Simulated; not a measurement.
# Simulated STM of Au(110)-(1x3)-Tl surface alloy, part 3 of 3

Aim: Tersoff-Hamann images and vacuum spectra of Au(110)-(1x3)-Tl surface alloy.

Plane-wave DFT, PBE-D3(BJ), built-in PAW (the session's first sound run).

So far, work function, upper face (eV): step 2 (relaxing the slab) 4.34.

## (3) Images and spectra (continued)

Level of this step: plane-wave DFT, PBE-D3(BJ), built-in PAW; Tersoff-Hamann images.

Band density in the ca plane at fractional y = 0.000, with atoms of Au and Tl within 0.2 Å of it.

Values in units of 1e-2 Å⁻³, 13 rows by 16 columns, each cell a mean:
```
0.3 1.1 1.3 0.3 1.2 1.2 0.2 1.5 1.1 0.2 0.0 0.0 0.0 0.0 0.0 0.0
0.1 0.4 0.4 0.3 0.4 0.3 0.3 0.4 0.4 0.1 0.0 0.0 0.0 0.0 0.0 0.0
0.1 0.4 0.4 0.4 0.3 0.3 0.4 0.4 0.4 0.2 0.1 0.0 0.0 0.0 0.0 0.0
0.4 1.3 1.1 0.3 1.1 1.1 0.4 0.4 0.5 0.7 0.2 0.0 0.0 0.0 0.0 0.0
0.5 1.8 2.1 0.3 1.6 2.1 0.4 0.3 0.5 0.8 0.2 0.0 0.0 0.0 0.0 0.0
0.2 0.8 0.5 0.3 0.4 0.4 0.4 0.4 0.5 0.5 0.1 0.0 0.0 0.0 0.0 0.0
0.1 0.3 0.4 0.4 0.3 0.3 0.4 0.4 0.3 0.1 0.0 0.0 0.0 0.0 0.0 0.0
0.2 0.8 0.5 0.3 0.6 0.5 0.2 0.6 0.7 0.2 0.0 0.0 0.0 0.0 0.0 0.0
0.4 1.5 2.0 0.3 2.0 1.8 0.3 2.3 1.3 0.3 0.0 0.0 0.0 0.0 0.0 0.0
0.3 0.9 0.6 0.2 0.7 0.7 0.2 0.7 0.8 0.2 0.0 0.0 0.0 0.0 0.0 0.0
0.1 0.3 0.3 0.2 0.2 0.3 0.4 0.4 0.3 0.1 0.0 0.0 0.0 0.0 0.0 0.0
0.2 0.5 0.4 0.2 0.3 0.4 0.3 0.5 0.5 0.1 0.0 0.0 0.0 0.0 0.0 0.0
0.4 1.5 1.4 0.3 1.7 1.5 0.3 1.7 1.2 0.3 0.0 0.0 0.0 0.0 0.0 0.0
```
Columns run along c (16.0 Å, from fractional 0.29 to 0.98 of the cell), rows up along a (12.2 Å). Atoms in or near the plane, at fractional coordinates: Au at (0.37, 0.00), Au at (0.37, 0.33), Au at (0.37, 0.67), Au at (0.49, 0.00), Au at (0.49, 0.33), Au at (0.50, 0.67), Au at (0.62, 0.00), Au at (0.62, 0.34), Tl at (0.65, 0.67).

Band density in the ca plane at fractional y = 0.000, with atoms of Au and Tl within 0.2 Å of it.

Values in units of 1e-2 Å⁻³, 13 rows by 16 columns, each cell a mean:
```
1.3 5.0 4.8 0.9 4.6 4.5 0.9 6.2 4.8 1.0 0.1 0.0 0.0 0.0 0.0 0.0
0.4 1.2 0.9 0.8 0.9 0.8 0.8 1.2 1.3 0.4 0.1 0.0 0.0 0.0 0.0 0.0
0.4 1.1 0.9 0.9 0.8 0.8 1.1 1.3 1.0 0.6 0.1 0.0 0.0 0.0 0.0 0.0
1.1 4.4 3.8 0.7 3.8 4.2 1.0 0.9 1.4 1.9 0.4 0.0 0.0 0.0 0.0 0.0
1.5 5.8 6.8 0.8 6.1 7.8 1.0 0.7 1.5 2.0 0.5 0.0 0.0 0.0 0.0 0.0
0.6 2.2 1.4 0.7 1.3 1.3 1.1 1.2 1.4 1.2 0.2 0.0 0.0 0.0 0.0 0.0
0.3 0.8 0.9 0.9 0.8 0.7 1.1 1.2 0.9 0.3 0.1 0.0 0.0 0.0 0.0 0.0
0.8 2.9 1.8 0.7 1.7 1.8 0.6 2.4 2.7 0.7 0.1 0.0 0.0 0.0 0.0 0.0
1.7 6.9 8.4 1.2 8.9 7.8 1.3 9.8 6.2 1.2 0.1 0.0 0.0 0.0 0.0 0.0
0.9 3.3 2.4 0.6 2.4 2.3 0.7 2.3 2.9 0.6 0.1 0.0 0.0 0.0 0.0 0.0
0.3 0.8 0.8 0.7 0.7 0.8 1.0 1.0 0.8 0.2 0.0 0.0 0.0 0.0 0.0 0.0
0.5 1.6 1.0 0.6 0.9 1.0 0.8 1.3 1.5 0.4 0.0 0.0 0.0 0.0 0.0 0.0
1.5 6.1 6.6 1.1 7.3 6.3 1.0 7.0 5.2 1.1 0.1 0.0 0.0 0.0 0.0 0.0
```
Columns run along c (16.0 Å, from fractional 0.29 to 0.98 of the cell), rows up along a (12.2 Å). Atoms in or near the plane, at fractional coordinates: Au at (0.37, 0.00), Au at (0.37, 0.33), Au at (0.37, 0.67), Au at (0.49, 0.00), Au at (0.49, 0.33), Au at (0.50, 0.67), Au at (0.62, 0.00), Au at (0.62, 0.34), Tl at (0.65, 0.67).

By hand: a state at energy E under a flat barrier decays with κ = 0.512 √(barrier in eV) Å⁻¹. For the window at +0.05 V the mean barrier is 4.41 − (+0.03) = 4.39 eV, so κ = 1.07 Å⁻¹ for states at the zone centre; the fit gives 1.20 Å⁻¹. It is larger, as for states with momentum along the surface, which decay faster.

Over the biases and setpoints the corrugation runs from 0.68 to 1.6 Å.

## (4) A changed input

A run with a changed input: it repeats the earlier run that gave the images with kpoints.mp_grid.grid from [6, 20, 1] to [2, 5, 1]; its output block differs too.

input.yaml reads:

```yaml
crystal:
  lattice:
    - [12.24, 0.0, 0.0]
    - [0.0, 2.8849956672, 0.0]
    - [0.0, 0.0, 23.2139913345]
  atoms:
    - { symbol: Au, position: [1.7e-09, 0.0, 0.3661584894] }
    - { symbol: Au, position: [0.3333333317, 0.0, 0.3661584894] }
    - { symbol: Au, position: [0.6666666667, 0.0, 0.3661584894] }
    - { symbol: Au, position: [0.1666666667, 0.5, 0.4282976456] }
    - { symbol: Au, position: [0.5000000017, 0.5, 0.4282976456] }
    - { symbol: Au, position: [0.8333333317, 0.5, 0.4282976456] }
    - { symbol: Au, position: [0.0013771778, 0.0, 0.4917495615] }
    - { symbol: Au, position: [0.3319561555, 0.0, 0.4917495615] }
    - { symbol: Au, position: [0.6666666667, 0.0, 0.4966891898] }
    - { symbol: Au, position: [0.1666666667, 0.5, 0.5604841169] }
    - { symbol: Au, position: [0.5039135914, 0.5, 0.5589093532] }
    - { symbol: Au, position: [0.8294197419, 0.5, 0.5589093532] }
    - { symbol: Au, position: [-0.0044673843, 0.0, 0.6160639601] }
    - { symbol: Au, position: [0.3378007176, 0.0, 0.6160639601] }
    - { symbol: Tl, position: [0.6666666667, 0.0, 0.6454762832] }
kpoints:
  mp_grid: { grid: [2, 5, 1] }
hamiltonian:
  xc: pbe
  dispersion: d3bj
scf:
  occupations: { method: fermi_dirac, width: 0.05 }
  convergence: { dr2_threshold: 1.0e-09 }
  n_extra_bands: 30
efield:
  axis: 3
  dipole_correction: true
  ramp_position: 0.97
  ramp_width: 0.06
output:
  band_densities: [{ e_range: [-0.4, 0] }, { e_range: [0, 0.4] }]
  write_potential: true
  write_density: true
  volumetric_format: npy
```

Run with:

```
$ dft run input.yaml --threads 4 --pin off --max-ram 12288MiB --backend cpu --events-out ev --progress --plain --runs-dir out
```

Numbers of over 12 decimals in the logs are rounded to 6 here.

What it wrote:

```text
[...]
Crystal: 15 atoms, lattice volume = 819.741 Å³
Basis set: ecut = 420 eV, 15985 PW (Γ)
Bands: 170, of which v1, the nominal top of the filled ones, is band 140 counted from 1 (139 counted from 0)
Symmetry: 4 space group operations
[...]
k-points: 6 of 10
[...]
SCF iter   1: F=—  HF=-195537.770035 eV  |F-HF|=—  |Δ(HF+E_count)|=         —  Δρ=2.85e-3  dr2=3.91e-1  ethr=1.77e-3  p=0.093 e·Å  D=2.05e-2 V/Å  ΔV_dip=-0.48 eV  dr2_dipole=1.20e-1  V_vac-E_F(+/−)=4.23/4.71 eV  ⟨swp⟩=7.3  Hψ=4190  notcnv=0  defer=56
[...]
SCF iter  11: F=-195537.765127 eV  HF=-195537.765127 eV  |F-HF|=1.75e-10  |Δ(HF+E_count)|=   2.24e-9  Δρ=1.26e-7  dr2=2.82e-10  ethr=1.00e-12  p=0.141 e·Å  D=3.11e-2 V/Å  ΔV_dip=-0.72 eV  dr2_dipole=4.81e-11  V_vac-E_F(+/−)=4.28/5.00 eV  ⟨swp⟩=15.3  Hψ=4170  notcnv=0
SCF 1 converged in 11 iterations: F = -195537.765127 eV  dr2 = 2.82e-10
[...]
SCF converged after 11 iterations
Free energy (F): -195537.765127 eV
[...]
Internal energy: -195537.721850 eV  (E = F + TS)
E sigma→0 (E₀):  -195537.743489 eV
Entropy (-TS):   -0.043276 eV (-2.885 meV/atom)
Fermi energy:    3.141799 eV
Dipole field:    D = 0.031109 V/Å  (p = 0.140931 e·Å, saw-weighted, corrected)
Work function:   Φ+ = 4.2760 eV   Φ− = 4.9981 eV
[...]
--- Band table (eV; the first three rows and the last of 6) ---
  k-point 0: bands = [... 136 lower, 1.5863, 1.6850, 1.7001, 1.7557, 2.0397, 2.1413, 2.5902, 3.4729, ... 26 higher]
  k-point 1: bands = [... 136 lower, 1.7478, 1.8995, 2.5066, 3.0136, 3.2817, 3.3360, 3.8922, 4.3200, ... 26 higher]
  k-point 2: bands = [... 136 lower, 3.3388, 3.5848, 3.7124, 4.3733, 4.9398, 5.2757, 5.3278, 5.5347, ... 26 higher]
  k-point 5: bands = [... 136 lower, 3.0122, 3.0958, 3.8465, 4.3811, 4.4133, 4.9509, 5.3527, 5.5868, ... 26 higher]
--- Band densities, each state counted as filled ---
  window                                       electrons  max residual (eV)  cut levels
  e_range: [-0.4, 0]                            1.800000             2.6e-6           0
  e_range: [0, 0.4]                             1.800000             2.2e-5           0
```

Run time: 18 s. Hardware: 4 threads of AMD EPYC 9R14 (Zen 4), shared host; peak memory 3 GiB; 72 s of CPU time.

```csv
quantity,this run,earlier run,difference
"work function, upper face (eV)",4.276,4.412,-0.14
"work function, lower face (eV)",4.998,5.015,-0.017
dipole along the normal (e·Å),0.1409,0.1176,0.023
decay constant at -0.4 V (Å⁻¹),1.343,1.135,0.21
decay constant at +0.4 V (Å⁻¹),1.125,1.115,0.0093
```

What moves beyond 0.01 in its unit (for the dipole 0.5 % and 5e-5 e·Å): dipole along the normal (+0.0234 e·Å), decay constant at -0.4 V (+0.208 Å⁻¹), work function, upper face (-0.136 eV) and work function, lower face (-0.0168 eV).

The change shows in the results, which are not taken further.

## (5) Varying the input

Another changed input: it repeats the earlier run that gave the images with scf.mixing.algorithm to msr1, scf.mixing.beta to 0.2 and scf.occupations.method from fermi_dirac to gaussian; its output block differs too.

Edit input.yaml of step 4 so:

```diff
@@ -22,3 +22,3 @@
 kpoints:
-  mp_grid: { grid: [2, 5, 1] }
+  mp_grid: { grid: [6, 20, 1] }
 hamiltonian:
@@ -27,5 +27,6 @@
 scf:
-  occupations: { method: fermi_dirac, width: 0.05 }
+  occupations: { method: gaussian, width: 0.05 }
   convergence: { dr2_threshold: 1.0e-09 }
   n_extra_bands: 30
+  mixing: { algorithm: msr1, beta: 0.2 }
 efield:
```

What it wrote:

```text
[...]
Crystal: 15 atoms, lattice volume = 819.741 Å³
Basis set: ecut = 420 eV, 15985 PW (Γ)
Bands: 170, of which v1, the nominal top of the filled ones, is band 140 counted from 1 (139 counted from 0)
Symmetry: 4 space group operations
[...]
k-points: 44 of 120
[...]
SCF iter   1: F=—  HF=-195537.758068 eV  |F-HF|=—  |Δ(HF+E_count)|=         —  Δρ=2.09e-3  dr2=3.16e-1  ethr=1.77e-3  p=0.093 e·Å  D=2.05e-2 V/Å  ΔV_dip=-0.48 eV  dr2_dipole=8.17e-3  V_vac-E_F(+/−)=4.19/4.67 eV  ⟨swp⟩=7.1  Hψ=30262  notcnv=0  defer=522
[...]
SCF iter  11: F=-195537.763014 eV  HF=-195537.763014 eV  |F-HF|=6.98e-10  |Δ(HF+E_count)|=   7.04e-9  Δρ=2.09e-7  dr2=5.16e-10  ethr=1.00e-12  p=0.118 e·Å  D=2.60e-2 V/Å  ΔV_dip=-0.60 eV  dr2_dipole=5.13e-12  V_vac-E_F(+/−)=4.42/5.02 eV  ⟨swp⟩=17.4  Hψ=33788  notcnv=0
SCF 1 converged in 11 iterations: F = -195537.763014 eV  dr2 = 5.16e-10
[...]
SCF converged after 11 iterations
Free energy (F): -195537.763014 eV
[...]
Internal energy: -195537.757231 eV  (E = F + TS)
E sigma→0 (E₀):  -195537.760122 eV
Entropy (-TS):   -0.005783 eV (-0.386 meV/atom)
Fermi energy:    3.109467 eV
Dipole field:    D = 0.025978 V/Å  (p = 0.117683 e·Å, saw-weighted, corrected)
Work function:   Φ+ = 4.4156 eV   Φ− = 5.0187 eV
[...]
--- Band table (eV; the first three rows and the last of 44) ---
  k-point 0: bands = [... 136 lower, 1.4538, 1.5713, 1.5843, 1.6554, 2.0073, 2.0598, 2.5684, 3.4095, ... 26 higher]
  k-point 1: bands = [... 136 lower, 1.3764, 1.4892, 1.7410, 1.7526, 2.1517, 2.1813, 2.6986, 3.4927, ... 26 higher]
  k-point 2: bands = [... 136 lower, 1.3429, 1.4220, 1.9143, 2.0843, 2.4668, 2.4686, 3.0157, 3.6961, ... 26 higher]
  k-point 43: bands = [... 136 lower, 3.5593, 3.7576, 3.8261, 4.2877, 4.3551, 4.5640, 4.9529, 5.6039, ... 26 higher]
--- Band densities, each state counted as filled ---
  window                                       electrons  max residual (eV)  cut levels
  e_range: [-0.4, 0]                            1.850000             1.4e-6           0
  e_range: [0, 0.4]                             1.883333             1.7e-4           0
```

The job ended after 2.8 min (4 threads; peak memory 7.2 GiB; 11 min of CPU time).

Numbers from this step:

- energy at zero smearing: -195537.7601 eV
- work function, upper face: 4.416 eV
- work function, lower face: 5.019 eV
- dipole along the normal: 0.1177 e·Å
- decay constant at -0.4 V: 1.134 Å⁻¹
- step between the vacuum levels: -0.6030 eV

Tip height over the top atom over a1 and a2. Constant current at the density 1.380e-04 e/Å^3, sample bias -0.4 V.

Ten even steps from '_' (1.55 Å) to '@' (3.12 Å):
```
----::::..__..::::------------++**%%@@@@@@@@@@%%**++--------
----::....__....::------------++**%%@@@@@@@@@@%%**++--------
----::....__....::------------++**%%@@@@@@@@@@%%**++--------
----::..______..::------------==**%%@@@@@@@@@@%%**==--------
----::..______..::--------::--==**%%@@@@@@@@@@%%**==--::----
--::::..______..::::----::::--==**##%%@@@@@@%%##**==--::::--
--::::..______..::::----::::--==**##%%@@@@@@%%##**==--::::--
::::::..______..::::::::::::--==**##%%@@@@@@%%##**==--::::::
::::::..______..::::::::::::--==**##%%@@@@@@%%##**==--::::::
::::::..______..::::::::::::--==**##%%@@@@@@%%##**==--::::::
::::::..______..::::::::::::--==**##%%@@@@@@%%##**==--::::::
::::::..______..::::::::::::--==**##%%@@@@@@%%##**==--::::::
--::::..______..::::----::::--==**##%%@@@@@@%%##**==--::::--
--::::..______..::::----::::--==**##%%@@@@@@%%##**==--::::--
----::..______..::--------::--==**%%@@@@@@@@@@%%**==--::----
----::..______..::------------==**%%@@@@@@@@@@%%**==--------
----::....__....::------------++**%%@@@@@@@@@@%%**++--------
----::....__....::------------++**%%@@@@@@@@@@%%**++--------
----::::..__..::::------------++**%%@@@@@@@@@@%%**++--------
----::::..__..::::------------++**%%@@@@@@@@@@%%**++--------
```
Columns: a1 from 0 to 0.967; rows upwards: a2 from 0 to 0.95.

Tip height over the top atom over a1 and a2. Constant current at the density 1.096e-04 e/Å^3, sample bias +0.4 V.

Ten even steps from '_' (1.59 Å) to '@' (3.07 Å):
```
==----::..__..::----====----==++**%%@@@@@@@@@@%%**++==----==
==----::..__..::----====----==++**%%@@@@@@@@@@%%**++==----==
==----::..__..::----====----==++**%%@@@@@@@@@@%%**++==----==
------::..__..::--------------++**%%@@@@@@@@@@%%**++--------
----::..______..::------------++**%%@@@@@@@@@@%%**++--------
----::..______..::------------++**%%@@@@@@@@@@%%**++--------
----::..______..::------------++**%%@@@@@@@@@@%%**++--------
----::..______..::------------++**%%@@@@@@@@@@%%**++--------
----::..______..::------------++**%%@@@@@@@@@@%%**++--------
----::..______..::------------++**%%@@@@@@@@@@%%**++--------
----::..______..::------------++**%%@@@@@@@@@@%%**++--------
----::..______..::------------++**%%@@@@@@@@@@%%**++--------
----::..______..::------------++**%%@@@@@@@@@@%%**++--------
----::..______..::------------++**%%@@@@@@@@@@%%**++--------
----::..______..::------------++**%%@@@@@@@@@@%%**++--------
------::..__..::--------------++**%%@@@@@@@@@@%%**++--------
==----::..__..::----====----==++**%%@@@@@@@@@@%%**++==----==
==----::..__..::----====----==++**%%@@@@@@@@@@%%**++==----==
==----::..__..::----====----==++**%%@@@@@@@@@@%%**++==----==
==----::..__..::----====----==++**%%@@@@@@@@@@%%**++==----==
```
Columns: a1 from 0 to 0.967; rows upwards: a2 from 0 to 0.95.

```csv
quantity,this run,earlier run,difference
"work function, upper face (eV)",4.416,4.412,0.0032
"work function, lower face (eV)",5.019,5.015,0.0038
dipole along the normal (e·Å),0.1177,0.1176,1.1e-4
decay constant at -0.4 V (Å⁻¹),1.134,1.135,-3.4e-4
"corrugation at -0.4 V, setpoint from 2.5 Å (Å)",1.567,1.566,0.0012
decay constant at +0.4 V (Å⁻¹),1.115,1.115,-4.5e-4
"corrugation at +0.4 V, setpoint from 2.5 Å (Å)",1.485,1.483,0.0016
```

Nothing in the table moves by 0.01 in its unit (for the dipole 0.5 % and 5e-5 e·Å). The run took 11 SCF cycles against 10.

## (6) Results

| Property | Result |
| --- | --- |
| work function | 4.41 eV |
| filled states, sample bias -0.05 V, setpoint the mean density at 4 Å | corrugation 1.6 Å, highest over Tl |
| filled states, sample bias -0.4 V, setpoint the mean density at 2.5 Å | corrugation 1.6 Å, highest over Tl |
| filled states, sample bias -0.4 V, setpoint the mean density at 4 Å | corrugation 1.4 Å, highest over Tl |
| filled states, sample bias -1.2 V, setpoint the mean density at 2.5 Å | corrugation 1.3 Å, highest over Tl |
| filled states, sample bias -1.2 V, setpoint the mean density at 4 Å | corrugation 1.1 Å, highest over Tl |
| empty states, sample bias +0.05 V, setpoint the mean density at 2.5 Å | corrugation 1.1 Å, highest over Tl |
| empty states, sample bias +0.05 V, setpoint the mean density at 4 Å | corrugation 0.87 Å, highest over Tl |
| empty states, sample bias +0.4 V, setpoint the mean density at 2.5 Å | corrugation 1.5 Å, highest over Tl |
| empty states, sample bias +0.4 V, setpoint the mean density at 4 Å | corrugation 1.3 Å, highest over Tl |
| empty states, sample bias +1.2 V, setpoint the mean density at 2.5 Å | corrugation 1.1 Å, highest over Tl |
| empty states, sample bias +1.2 V, setpoint the mean density at 4 Å | corrugation 0.68 Å, highest over Tl |

What this shows: The bright spots lie over Tl in the filled states and over Tl in the empty states, with corrugations from 0.68 to 1.6 Å. Between 3 and 5 Å the density falls as exp(−2κz) with κ from 1.04 to 1.20 Å⁻¹, so the current drops by a factor of 8.0 to 11 per ångström. Windows of 0.1 eV or less hold few states of the mesh, so their images are sensitive to sampling. The Tersoff-Hamann model takes an s-wave tip and leaves out forces between tip and sample. Images nearer than 3 Å are at the edge of what it can describe. The in-plane cell was held at the value typed in, not relaxed. Spin-orbit coupling is left out, which matters for the bands of elements this heavy.

[Logs are printed without paths, hosts, clocks, repeated set-up lines and the standing remarks that a program may print on its own settings, such as how far it seeks lower states.]

[Hosts, paths, dates, database ids (printed as entryN), source tags and the programs' standing remarks are cut or masked in the printed files.]
